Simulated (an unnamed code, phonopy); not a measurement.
## SrBe (hypothetical): free energy at 0 K against volume, fitted and tested on a withheld row

System: SrBe (hypothetical), 1 Sr and 1 Be in the cell, space group Pm-3m. From the study “SrBe (hypothetical, Pm-3m): thermal expansion from first principles”.

Method: DFT PBEsol, scalar-relativistic, plane waves, PAW (unnamed code). C_P at room temperature is 98 % of the classical 3R an atom. In this metal the study includes the electrons' free energy, which adds a term that grows with temperature, so the heat capacities need not level off at 3R. The study on the 4×4×4 q-mesh at 10 GPa stopped because modes went imaginary in one of its cells, a sign that the phase is near an instability or that the meshes are too coarse for it.

The table, with one value held back:

```csv
volume (Å³/atom),free energy at 0 K (meV/atom)
25.29,1.45
25.672,?
26.254,3.38
26.75,6.79
27.255,11.75
```

Q: Fit the rows given and predict the free energy at 0 K at volume = 25.672 Å³/atom.

**Law.** Energy against volume follows the Birch–Murnaghan form, which is a polynomial in the Eulerian strain: second order (which fixes B′ at 4), a parabola in t = (V/26.254)^(−2/3) − 1. In symbols, E = c0 + c1 t + c2 t², with free energy at 0 K in meV/atom.

**Fit.** Least squares on 4 rows gives c0 = 3.3792, c1 = -209.694 and c2 = 5278.68.

```csv
volume (Å³/atom),t,computed,fit,computed − fit
25.29,0.025253,1.45,1.450,0.000
26.254,0,3.38,3.379,0.001
26.75,-0.0124,6.79,6.791,-0.001
27.255,-0.024637,11.75,11.750,0.000
```

The slope vanishes at t = 0.01986, so the minimum lies at V = 26.254 × (1 + t)^(−3/2) = 25.49 Å³/atom. There B = V d²E/dV² = (4/9)(1 + t)² (d²E/dt²) / V = 30.7 GPa.

**Prediction.** At volume = 25.672 Å³/atom, t = 0.015057, so the law predicts 1.419 meV/atom. The computed value is 1.42 meV/atom, within one unit of its last digit of the prediction. The row lies between fitted rows, so this is an interpolation.

Wall times in the study that this comes from, which may hold more runs than are used here (unnamed code, PBEsol, SrBe, 2 atoms), all on 4 threads of Arm Neoverse V2, shared host:

| run | k-mesh | cutoff | q-mesh | runs | wall time |
| --- | --- | --- | --- | --- | --- |
| SCF | 6×6×6 | 420 eV | – | 1 | 3.2 s |
| cell relaxation | 12×12×12 | 420 eV | – | 2 | 2.1 to 2.2 s each |
| DFPT phonons and thermal expansion | 12×12×12 | 487.2 eV | 2×2×2 | 1 | 4.2 min |
| DFPT phonons and thermal expansion | 12×12×12 | 487.2 eV | 4×4×4 | 1 | 20 min |

[Logs are printed without paths, hosts, clocks, repeated set-up lines and the standing remarks that a program may print on its own settings, such as how far it seeks lower states.]

[Hosts, paths, dates, database ids (printed as entryN), source tags and the programs' standing remarks are cut or masked in the printed files.]

[A step with changed settings may run another functional than the one named; its input shows which.]
